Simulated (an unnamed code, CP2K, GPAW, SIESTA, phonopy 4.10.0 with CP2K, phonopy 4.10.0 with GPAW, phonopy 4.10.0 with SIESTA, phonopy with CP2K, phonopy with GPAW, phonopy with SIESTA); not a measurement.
# BiB (Fm-3m): zone-centre modes from displaced atoms, part 2 of 3

Wanted: relaxed cell and Γ modes of BiB (Fm-3m), from more than one program.

unnamed code; DFT LDA, scalar-relativistic, plane waves, PAW (first level; the others are named where they enter).

So far, highest optical zone-centre mode (no LO-TO term) (cm⁻¹): step 5 (linear response in the unnamed code) 231.

The structure was built from a prototype and need not be the compound's stable phase.

### 7. From forces to phonons, GPAW LDA

Level of this step: DFT LDA, scalar-relativistic, plane waves, GPAW PAW setups (phonopy 4.10.0 with GPAW).

Forces over shifts give the constants, symmetry fills in the rest, and the drift of the forces is removed so that the acoustic modes vanish at Γ.

phonons.py

```python
import numpy as np
import phonopy

ph = phonopy.load('phonopy_disp.yaml', produce_fc=False, is_nac=False)
f = np.load('forces.npy')
ph.forces = f - f.mean(axis=1, keepdims=True)
ph.produce_force_constants()
ph.symmetrize_force_constants()
ph.run_qpoints([[0, 0, 0]])
print('THz', np.round(ph.qpoints.frequencies[0], 3))
ph.set_irreps([0, 0, 0], degeneracy_tolerance=0.05)
ph.show_irreps()
```

Command:

```sh
> python phonons.py
```

The program printed:

```text
THz [0.    0.    0.    6.683 6.683 6.683]

-------------------------------
  Irreducible representations
-------------------------------
q-point: [0. 0. 0.]
Point group: m-3m
Point group at q-point: m-3m

Original rotation matrices:

     1         2         3         4         5         6
 --------  --------  --------  --------  --------  --------
  1  0  0  -1  0  0   1  1  1  -1 -1 -1   0  1  0   0 -1  0
  0  1  0   0 -1  0   0  0 -1   0  0  1   1  0  0  -1  0  0
  0  0  1   0  0 -1  -1  0  0   1  0  0  -1 -1 -1   1  1  1

     7         8         9        10        11        12
 --------  --------  --------  --------  --------  --------
  0  0 -1   0  0  1  -1 -1 -1   1  1  1   0 -1  0   0  1  0
  1  1  1  -1 -1 -1   0  0  1   0  0 -1  -1  0  0   1  0  0
  0 -1  0   0  1  0   0  1  0   0 -1  0   0  0 -1   0  0  1

    13        14        15        16        17        18
 --------  --------  --------  --------  --------  --------
  0  0  1   0  0 -1  -1  0  0   1  0  0   0  0  1   0  0 -1
 -1 -1 -1   1  1  1   0 -1  0   0  1  0   1  0  0  -1  0  0
  1  0  0  -1  0  0   1  1  1  -1 -1 -1   0  1  0   0 -1  0

    19        20        21        22        23        24
 --------  --------  --------  --------  --------  --------
 -1  0  0   1  0  0  -1 -1 -1   1  1  1   0 -1  0   0  1  0
  1  1  1  -1 -1 -1   0  1  0   0 -1  0   0  0 -1   0  0  1
  0  0 -1   0  0  1   1  0  0  -1  0  0   1  1  1  -1 -1 -1

    25        26        27        28        29        30
 --------  --------  --------  --------  --------  --------
  0  1  0   0 -1  0   0  0 -1   0  0  1   1  0  0  -1  0  0
 -1 -1 -1   1  1  1   0 -1  0   0  1  0   0  0  1   0  0 -1
  0  0  1   0  0 -1  -1  0  0   1  0  0  -1 -1 -1   1  1  1

    31        32        33        34        35        36
 --------  --------  --------  --------  --------  --------
  1  1  1  -1 -1 -1   0  1  0   0 -1  0   0  0 -1   0  0  1
[...]
37        38        39        40        41        42
 --------  --------  --------  --------  --------  --------
[...]
43        44        45        46        47        48
 --------  --------  --------  --------  --------  --------
[...]
Transformation matrix:

 0.000  0.500  0.500
 0.500  0.000  0.500
 0.500  0.500  0.000

Rotation matrices after transformation matrix:

     E         i        C4        S4       C4^2       sgh
 --------  --------  --------  --------  --------  --------
[...]
C4        S4       C4^2       sgh       C2        sgd
 --------  --------  --------  --------  --------  --------
[...]
C4^2       sgh       C2        sgd       C3        S6
 --------  --------  --------  --------  --------  --------
[...]
C2        sgd       C3        S6        C4        S4
 --------  --------  --------  --------  --------  --------
[...]
C3        S6        C2        sgd       C3        S6
 --------  --------  --------  --------  --------  --------
[...]
C4        S4        C3        S6        C4        S4
 --------  --------  --------  --------  --------  --------
[...]
0  1  0   0 -1  0   0  0  1   0  0 -1   0  0  1   0  0 -1
  1  0  0  -1  0  0   1  0  0  -1  0  0   0 -1  0   0  1  0

    C3        S6        C2        sgd       C3        S6
 --------  --------  --------  --------  --------  --------
  0 -1  0   0  1  0  -1  0  0   1  0  0   0 -1  0   0  1  0
  0  0  1   0  0 -1   0  0  1   0  0 -1   0  0 -1   0  0  1
 -1  0  0   1  0  0   0  1  0   0 -1  0   1  0  0  -1  0  0

    C2        sgd       C3        S6        C4        S4
 --------  --------  --------  --------  --------  --------
 -1  0  0   1  0  0   0  1  0   0 -1  0   1  0  0  -1  0  0
  0  0 -1   0  0  1   0  0 -1   0  0  1   0  0 -1   0  0  1
  0 -1  0   0  1  0  -1  0  0   1  0  0   0  1  0   0 -1  0

Character table:

  1 (   0.000): T1u
    ( 3,   0.0) ( 3, 180.0) ( 1,   0.0) ( 1, 180.0) ( 1, 180.0) ( 1,   0.0)
    ( 1,   0.0) ( 1, 180.0) ( 1, 180.0) ( 1,   0.0) ( 1, 180.0) ( 1,   0.0)
    ( 1, 180.0) ( 1,   0.0) ( 1, 180.0) ( 1,   0.0) ( 0,   0.0) ( 0,   0.0)
    ( 1, 180.0) ( 1,   0.0) ( 0,   0.0) ( 0,   0.0) ( 1,   0.0) ( 1, 180.0)
    ( 0,   0.0) ( 0,   0.0) ( 1, 180.0) ( 1,   0.0) ( 0,   0.0) ( 0,   0.0)
    ( 1,   0.0) ( 1, 180.0) ( 0,   0.0) ( 0,   0.0) ( 1,   0.0) ( 1, 180.0)
    ( 0,   0.0) ( 0,   0.0) ( 1, 180.0) ( 1,   0.0) ( 0,   0.0) ( 0,   0.0)
    ( 1, 180.0) ( 1,   0.0) ( 0,   0.0) ( 0,   0.0) ( 1,   0.0) ( 1, 180.0)

  4 (   6.683): T1u
    ( 3,   0.0) ( 3, 180.0) ( 1,   0.0) ( 1, 180.0) ( 1, 180.0) ( 1,   0.0)
    ( 1,   0.0) ( 1, 180.0) ( 1, 180.0) ( 1,   0.0) ( 1, 180.0) ( 1,   0.0)
    ( 1, 180.0) ( 1,   0.0) ( 1, 180.0) ( 1,   0.0) ( 0,   0.0) ( 0,   0.0)
    ( 1, 180.0) ( 1,   0.0) ( 0,   0.0) ( 0,   0.0) ( 1,   0.0) ( 1, 180.0)
    ( 0,   0.0) ( 0,   0.0) ( 1, 180.0) ( 1,   0.0) ( 0,   0.0) ( 0,   0.0)
    ( 1,   0.0) ( 1, 180.0) ( 0,   0.0) ( 0,   0.0) ( 1,   0.0) ( 1, 180.0)
    ( 0,   0.0) ( 0,   0.0) ( 1, 180.0) ( 1,   0.0) ( 0,   0.0) ( 0,   0.0)
    ( 1, 180.0) ( 1,   0.0) ( 0,   0.0) ( 0,   0.0) ( 1,   0.0) ( 1, 180.0)
```

Numbers from this step:

- highest optical zone-centre mode (no LO-TO term): 222.9 cm⁻¹
- lowest optical zone-centre mode: 222.9 cm⁻¹

No LO-TO term; unit eigenvectors of the mass-weighted matrix. The modes at Γ (shares of kinetic energy by element, %):

```tsv
mode	frequency (cm⁻¹)	symmetry	B %	Bi %
1	0.0	T1u	5	95
2	0.0	T1u	5	95
3	0.0	T1u	5	95
4	222.9	T1u	95	5
5	222.9	T1u	95	5
6	222.9	T1u	95	5
```

The highest optical mode goes from 231 cm⁻¹ in the first level to 223 cm⁻¹ in the same cell.

### 8. The two compared: unnamed-code LDA and GPAW LDA 500

Both runs label their modes, so like is set beside like.

Numbers from this step:

| Property | Result |
| --- | --- |
| root-mean-square difference | 7.8 cm⁻¹ |
| largest difference | 7.8 cm⁻¹ |

Optical modes, paired by symmetry label. Frequencies side by side, by row:

```tsv
q (reciprocal lattice)	mode	unnamed-code LDA (cm⁻¹)	GPAW LDA 500 (cm⁻¹)
0 0 0	4	230.7	222.9
0 0 0	5	230.7	222.9
0 0 0	6	230.7	222.9
```

The largest difference on the solved modes is 7.8 cm⁻¹, 3.4 % of the first level's highest frequency, on a mode that goes from 231 to 223 cm⁻¹.

### 9. Displaced cells, CP2K LDA DZVP-MOLOPT-SR-GTH

Gaussian orbitals (DZVP-MOLOPT-SR-GTH) carry the states and a plane-wave grid the density; both limit the forces.

This step: DFT LDA, Gaussian and plane waves, DZVP-MOLOPT-SR-GTH basis, GTH pseudopotentials (CP2K 2026.2).

forces.py

```python
import os
import numpy as np
from ase.io import read, write
from ase.units import Rydberg
from ase.calculators.cp2k import CP2K
from glob import glob

INP = '''&FORCE_EVAL
 &DFT
  &XC
   &XC_FUNCTIONAL PADE
   &END
  &END
  &MGRID
   REL_CUTOFF 60
  &END
  &QS
   EPS_DEFAULT 1E-12
  &END
  &KPOINTS
   SCHEME MONKHORST-PACK 16 16 16
   GAMMA_CENTERED T
  &END
  &SCF
   EPS_SCF 2E-8
   SCF_GUESS ATOMIC
   ADDED_MOS 8
   &DIAGONALIZATION
   &END
   &MIXING
    METHOD BROYDEN_MIXING
    ALPHA 0.2
    NBUFFER 10
   &END
   &SMEAR
    METHOD FERMI_DIRAC
    ELECTRONIC_TEMPERATURE 1160
   &END
  &END
 &END
&END'''

def calculator(label):
    return CP2K(command='mpirun -n 2 cp2k.psmp -s', label=label, xc=None, basis_set='DZVP-MOLOPT-SR-GTH', basis_set_file='BASIS_MOLOPT',
                potential_file='GTH_POTENTIALS', pseudo_potential='GTH-PADE', cutoff=800 * Rydberg, max_scf=200,
                stress_tensor=False, print_level='MEDIUM', inp=INP)

forces = []
for name in sorted(glob('POSCAR-*')):
    atoms = read(name, format='vasp')
    atoms.calc = calculator(name.replace('POSCAR', 'disp'))
    forces.append(atoms.get_forces())
    print(name, 'energy', round(atoms.get_potential_energy(), 6), 'eV  largest force', round(float(abs(forces[-1]).max()), 5), 'eV/A', flush=True)
    atoms.calc.close()
np.save('forces.npy', np.array(forces))
```

POSCAR

```
B  Bi
 1.0000000000000000
     0.0000000000000000    2.5846022636539829    2.5846022636539829
     2.5846022636539829    0.0000000000000000    2.5846022636539829
     2.5846022636539829    2.5846022636539829   -0.0000000000000000
 B   Bi 
   1   1
Direct
  0.0000000000000000 -0.0000000000000000 -0.0000000000000000
  0.4999999999999999  0.4999999999999999  0.4999999999999999
```

displace.py

```python
import phonopy
from phonopy.interface.calculator import read_crystal_structure, write_supercells_with_displacements

cell, info = read_crystal_structure('POSCAR', interface_mode='vasp')
ph = phonopy.Phonopy(cell, supercell_matrix=[1, 1, 1], primitive_matrix='P')
ph.generate_displacements(distance=0.02)
write_supercells_with_displacements('vasp', ph.supercell, ph.supercells_with_displacements)
ph.save('phonopy_disp.yaml')
print(len(ph.supercells_with_displacements), 'displaced supercells of', len(ph.supercell), 'atoms')
```

Command:

```sh
> python displace.py
> python forces.py
```

The program printed:

```text
POSCAR-001 energy -227.798783 eV  largest force 0.02057 eV/A
POSCAR-002 energy -227.798784 eV  largest force 0.02056 eV/A
```

Numbers from this step:

```yaml
net_force_left_over_by_displaced_cell: 1.00e-5, 0 eV/Å
```

The largest force component is 0.021 eV/Å.

### 10. From forces to phonons, CP2K LDA DZVP-MOLOPT-SR-GTH

phonons.py is that of step 7.

Command:

```sh
> python phonons.py
```

The program printed:

```text
THz [-0.     0.     0.     5.879  5.879  5.879]

-------------------------------
  Irreducible representations
-------------------------------
q-point: [0. 0. 0.]
Point group: m-3m
Point group at q-point: m-3m

Original rotation matrices:

     1         2         3         4         5         6
 --------  --------  --------  --------  --------  --------
  1  0  0  -1  0  0   1  1  1  -1 -1 -1   0  1  0   0 -1  0
  0  1  0   0 -1  0   0  0 -1   0  0  1   1  0  0  -1  0  0
  0  0  1   0  0 -1  -1  0  0   1  0  0  -1 -1 -1   1  1  1

     7         8         9        10        11        12
 --------  --------  --------  --------  --------  --------
  0  0 -1   0  0  1  -1 -1 -1   1  1  1   0 -1  0   0  1  0
  1  1  1  -1 -1 -1   0  0  1   0  0 -1  -1  0  0   1  0  0
  0 -1  0   0  1  0   0  1  0   0 -1  0   0  0 -1   0  0  1

    13        14        15        16        17        18
 --------  --------  --------  --------  --------  --------
  0  0  1   0  0 -1  -1  0  0   1  0  0   0  0  1   0  0 -1
 -1 -1 -1   1  1  1   0 -1  0   0  1  0   1  0  0  -1  0  0
  1  0  0  -1  0  0   1  1  1  -1 -1 -1   0  1  0   0 -1  0

    19        20        21        22        23        24
 --------  --------  --------  --------  --------  --------
 -1  0  0   1  0  0  -1 -1 -1   1  1  1   0 -1  0   0  1  0
  1  1  1  -1 -1 -1   0  1  0   0 -1  0   0  0 -1   0  0  1
  0  0 -1   0  0  1   1  0  0  -1  0  0   1  1  1  -1 -1 -1

    25        26        27        28        29        30
 --------  --------  --------  --------  --------  --------
  0  1  0   0 -1  0   0  0 -1   0  0  1   1  0  0  -1  0  0
 -1 -1 -1   1  1  1   0 -1  0   0  1  0   0  0  1   0  0 -1
  0  0  1   0  0 -1  -1  0  0   1  0  0  -1 -1 -1   1  1  1

    31        32        33        34        35        36
 --------  --------  --------  --------  --------  --------
  1  1  1  -1 -1 -1   0  1  0   0 -1  0   0  0 -1   0  0  1
[...]
37        38        39        40        41        42
 --------  --------  --------  --------  --------  --------
[...]
43        44        45        46        47        48
 --------  --------  --------  --------  --------  --------
[...]
Transformation matrix:

 0.000  0.500  0.500
 0.500  0.000  0.500
 0.500  0.500  0.000

Rotation matrices after transformation matrix:

     E         i        C4        S4       C4^2       sgh
 --------  --------  --------  --------  --------  --------
[...]
C4        S4       C4^2       sgh       C2        sgd
 --------  --------  --------  --------  --------  --------
[...]
C4^2       sgh       C2        sgd       C3        S6
 --------  --------  --------  --------  --------  --------
[...]
C2        sgd       C3        S6        C4        S4
 --------  --------  --------  --------  --------  --------
[...]
C3        S6        C2        sgd       C3        S6
 --------  --------  --------  --------  --------  --------
[...]
C4        S4        C3        S6        C4        S4
 --------  --------  --------  --------  --------  --------
[...]
0  1  0   0 -1  0   0  0  1   0  0 -1   0  0  1   0  0 -1
  1  0  0  -1  0  0   1  0  0  -1  0  0   0 -1  0   0  1  0

    C3        S6        C2        sgd       C3        S6
 --------  --------  --------  --------  --------  --------
  0 -1  0   0  1  0  -1  0  0   1  0  0   0 -1  0   0  1  0
  0  0  1   0  0 -1   0  0  1   0  0 -1   0  0 -1   0  0  1
 -1  0  0   1  0  0   0  1  0   0 -1  0   1  0  0  -1  0  0

    C2        sgd       C3        S6        C4        S4
 --------  --------  --------  --------  --------  --------
 -1  0  0   1  0  0   0  1  0   0 -1  0   1  0  0  -1  0  0
  0  0 -1   0  0  1   0  0 -1   0  0  1   0  0 -1   0  0  1
  0 -1  0   0  1  0  -1  0  0   1  0  0   0  1  0   0 -1  0

Character table:

  1 (  -0.000): T1u
    ( 3,   0.0) ( 3, 180.0) ( 1,   0.0) ( 1, 180.0) ( 1, 180.0) ( 1,   0.0)
    ( 1,   0.0) ( 1, 180.0) ( 1, 180.0) ( 1,   0.0) ( 1, 180.0) ( 1,   0.0)
    ( 1, 180.0) ( 1,   0.0) ( 1, 180.0) ( 1,   0.0) ( 0,   0.0) ( 0,   0.0)
    ( 1, 180.0) ( 1,   0.0) ( 0,   0.0) ( 0,   0.0) ( 1,   0.0) ( 1, 180.0)
    ( 0,   0.0) ( 0,   0.0) ( 1, 180.0) ( 1,   0.0) ( 0,   0.0) ( 0,   0.0)
    ( 1,   0.0) ( 1, 180.0) ( 0,   0.0) ( 0,   0.0) ( 1,   0.0) ( 1, 180.0)
    ( 0,   0.0) ( 0,   0.0) ( 1, 180.0) ( 1,   0.0) ( 0,   0.0) ( 0,   0.0)
    ( 1, 180.0) ( 1,   0.0) ( 0,   0.0) ( 0,   0.0) ( 1,   0.0) ( 1, 180.0)

  4 (   5.879): T1u
    ( 3,   0.0) ( 3, 180.0) ( 1,   0.0) ( 1, 180.0) ( 1, 180.0) ( 1,   0.0)
    ( 1,   0.0) ( 1, 180.0) ( 1, 180.0) ( 1,   0.0) ( 1, 180.0) ( 1,   0.0)
    ( 1, 180.0) ( 1,   0.0) ( 1, 180.0) ( 1,   0.0) ( 0,   0.0) ( 0,   0.0)
    ( 1, 180.0) ( 1,   0.0) ( 0,   0.0) ( 0,   0.0) ( 1,   0.0) ( 1, 180.0)
    ( 0,   0.0) ( 0,   0.0) ( 1, 180.0) ( 1,   0.0) ( 0,   0.0) ( 0,   0.0)
    ( 1,   0.0) ( 1, 180.0) ( 0,   0.0) ( 0,   0.0) ( 1,   0.0) ( 1, 180.0)
    ( 0,   0.0) ( 0,   0.0) ( 1, 180.0) ( 1,   0.0) ( 0,   0.0) ( 0,   0.0)
    ( 1, 180.0) ( 1,   0.0) ( 0,   0.0) ( 0,   0.0) ( 1,   0.0) ( 1, 180.0)
```

Worked out from the results:

| Item | Value |
| --- | --- |
| highest optical zone-centre mode (no LO-TO term) | 196.1 cm⁻¹ |
| lowest optical zone-centre mode | 196.1 cm⁻¹ |

No LO-TO term; unit eigenvectors of the mass-weighted matrix. The modes at Γ (shares of kinetic energy by element, %):

```tsv
mode	frequency (cm⁻¹)	symmetry	B %	Bi %
1	0.0	T1u	5	95
2	0.0	T1u	5	95
3	0.0	T1u	5	95
4	196.1	T1u	95	5
5	196.1	T1u	95	5
6	196.1	T1u	95	5
```

The highest optical mode goes from 231 cm⁻¹ in the first level to 196 cm⁻¹ in the same cell.

### 11. The two compared: unnamed-code LDA and CP2K LDA DZVP-MOLOPT-SR-GTH 800

Numbers from this step:

- root-mean-square difference: 34.6 cm⁻¹
- largest difference: 34.6 cm⁻¹

Optical modes, paired by symmetry label. Frequencies side by side, by row:

```tsv
q (reciprocal lattice)	mode	unnamed-code LDA (cm⁻¹)	CP2K LDA DZVP-MOLOPT-SR-GTH 800 (cm⁻¹)
0 0 0	4	230.7	196.1
0 0 0	5	230.7	196.1
0 0 0	6	230.7	196.1
```

The largest difference on the solved modes is 34.6 cm⁻¹, 15 % of the first level's highest frequency, on a mode that goes from 231 to 196 cm⁻¹. With one functional a miss of this size is no scatter between programs: it points to the atomic-orbital basis or the pseudopotentials of the second run.

### 12. Displaced cells, SIESTA LDA SZP

Strictly confined atomic orbitals (SZP) keep the basis small; forces then carry an error of the basis and a ripple from the real-space grid.

This step: DFT LDA, numerical atomic orbitals (SZP), PseudoDojo norm-conserving pseudopotentials converted to PSML (SIESTA 5.4.2).

forces.py

```python
import os
import numpy as np
from ase.io import read, write
from ase.units import Rydberg
from ase.calculators.siesta import Siesta
from ase.calculators.siesta.parameters import Species
from glob import glob

def calculator(label):
    return Siesta(label='siesta', directory=label, command='mpirun -n 2 siesta < PREFIX.fdf > PREFIX.out', xc='PW92', basis_set='SZP',
                  energy_shift=0.02 * Rydberg, mesh_cutoff=800 * Rydberg, spin='non-polarized', pseudo_path=os.path.abspath('pseudo'), symlink_pseudos=True,
                  species=[Species(symbol=e, basis_set='SZP', pseudopotential=e + '.psml') for e in ['B', 'Bi']],
                  fdf_arguments={'kgrid.MonkhorstPack': ['16 0 0 0.0', '0 16 0 0.0', '0 0 16 0.0'], 'SCF.DM.Tolerance': 1e-6, 'MaxSCFIterations': 200, 'SCF.MustConverge': True,
                                 'ElectronicTemperature': '0.1 eV', 'SCF.Mixer.Weight': 0.2, 'SCF.Mixer.History': 8, 'Diag.ParallelOverK': True,
                                 'Grid.CellSampling': ['0.5 0.5 0.0', '0.5 0.0 0.5', '0.0 0.5 0.5']})

forces = []
for name in sorted(glob('POSCAR-*')):
    atoms = read(name, format='vasp')
    atoms.calc = calculator(name.replace('POSCAR', 'disp'))
    forces.append(atoms.get_forces())
    print(name, 'energy', round(atoms.get_potential_energy(), 6), 'eV  largest force', round(float(abs(forces[-1]).max()), 5), 'eV/A', flush=True)
np.save('forces.npy', np.array(forces))
```

POSCAR is that of step 9.

displace.py is that of step 9.

Command:

```sh
> python displace.py
> python forces.py
```

The program printed:

```text
POSCAR-001 energy -2305.241112 eV  largest force 0.0402 eV/A
POSCAR-002 energy -2305.241113 eV  largest force 0.04026 eV/A
```

Numbers from this step:

* net force left over, by displaced cell: 1.50e-4, 2.30e-4 eV/Å

The largest force component is 0.040 eV/Å.

### 13. Force constants by phonopy, SIESTA LDA SZP

phonons.py is that of step 10.

Command:

```sh
> python phonons.py
```

The program printed:

```text
THz [0.    0.    0.    8.215 8.215 8.215]

-------------------------------
  Irreducible representations
-------------------------------
q-point: [0. 0. 0.]
Point group: m-3m
Point group at q-point: m-3m

Original rotation matrices:

     1         2         3         4         5         6
 --------  --------  --------  --------  --------  --------
  1  0  0  -1  0  0   1  1  1  -1 -1 -1   0  1  0   0 -1  0
  0  1  0   0 -1  0   0  0 -1   0  0  1   1  0  0  -1  0  0
  0  0  1   0  0 -1  -1  0  0   1  0  0  -1 -1 -1   1  1  1

     7         8         9        10        11        12
 --------  --------  --------  --------  --------  --------
[...]
13        14        15        16        17        18
 --------  --------  --------  --------  --------  --------
[...]
37        38        39        40        41        42
[...]
43        44        45        46        47        48
[...]
Transformation matrix:

 0.000  0.500  0.500
 0.500  0.000  0.500
 0.500  0.500  0.000

Rotation matrices after transformation matrix:

[...]
C4        S4       C4^2       sgh       C2        sgd
[...]
C4^2       sgh       C2        sgd       C3        S6
[...]
C2        sgd       C3        S6        C4        S4
[...]
C3        S6        C2        sgd       C3        S6
[...]
C4        S4        C3        S6        C4        S4
[...]
C3        S6        C2        sgd       C3        S6
 --------  --------  --------  --------  --------  --------
[...]
C2        sgd       C3        S6        C4        S4
 --------  --------  --------  --------  --------  --------
[...]
0  0 -1   0  0  1   0  0 -1   0  0  1   0  0 -1   0  0  1
  0 -1  0   0  1  0  -1  0  0   1  0  0   0  1  0   0 -1  0

Character table:

  1 (  -0.000): T1u
    ( 3,   0.0) ( 3, 180.0) ( 1,   0.0) ( 1, 180.0) ( 1, 180.0) ( 1,   0.0)
    ( 1,   0.0) ( 1, 180.0) ( 1, 180.0) ( 1,   0.0) ( 1, 180.0) ( 1,   0.0)
    ( 1, 180.0) ( 1,   0.0) ( 1, 180.0) ( 1,   0.0) ( 0,   0.0) ( 0,   0.0)
[...]
4 (   8.215): T1u
[...]
( 0,   0.0) ( 0,   0.0) ( 1, 180.0) ( 1,   0.0) ( 0,   0.0) ( 0,   0.0)
    ( 1, 180.0) ( 1,   0.0) ( 0,   0.0) ( 0,   0.0) ( 1,   0.0) ( 1, 180.0)
```

Numbers from this step:

| Quantity | Value |
| --- | --- |
| highest optical zone-centre mode (no LO-TO term) | 274.0 cm⁻¹ |
| lowest optical zone-centre mode | 274.0 cm⁻¹ |

No LO-TO term; unit eigenvectors of the mass-weighted matrix. The modes at Γ (shares of kinetic energy by element, %):

```tsv
mode	frequency (cm⁻¹)	symmetry	B %	Bi %
1	0.0	T1u	5	95
2	0.0	T1u	5	95
3	0.0	T1u	5	95
4	274.0	T1u	95	5
5	274.0	T1u	95	5
6	274.0	T1u	95	5
```

The highest optical mode goes from 231 cm⁻¹ in the first level to 274 cm⁻¹ in the same cell.

### 14. The two compared: unnamed-code LDA and SIESTA LDA SZP

Worked out from the results:

```yaml
root_mean_square_difference: 43.3 cm⁻¹
largest_difference: 43.3 cm⁻¹
```

Optical modes, paired by symmetry label. Frequencies side by side, by row:

```tsv
q (reciprocal lattice)	mode	unnamed-code LDA (cm⁻¹)	SIESTA LDA SZP (cm⁻¹)
0 0 0	4	230.7	274
0 0 0	5	230.7	274
0 0 0	6	230.7	274
```

The largest difference on the solved modes is 43.3 cm⁻¹, 19 % of the first level's highest frequency, on a mode that goes from 231 to 274 cm⁻¹. With one functional a miss of this size is no scatter between programs: it points to the atomic-orbital basis or the pseudopotentials of the second run.

[end of part 2 of 3]

[Host names and launcher messages were left out of these logs when they were recorded.]

[Logs are printed without paths, hosts, clocks, repeated set-up lines and the standing remarks that a program may print on its own settings, such as how far it seeks lower states.]

[Hosts, paths, dates, database ids (printed as entryN), source tags and the programs' standing remarks are cut or masked in the printed files.]
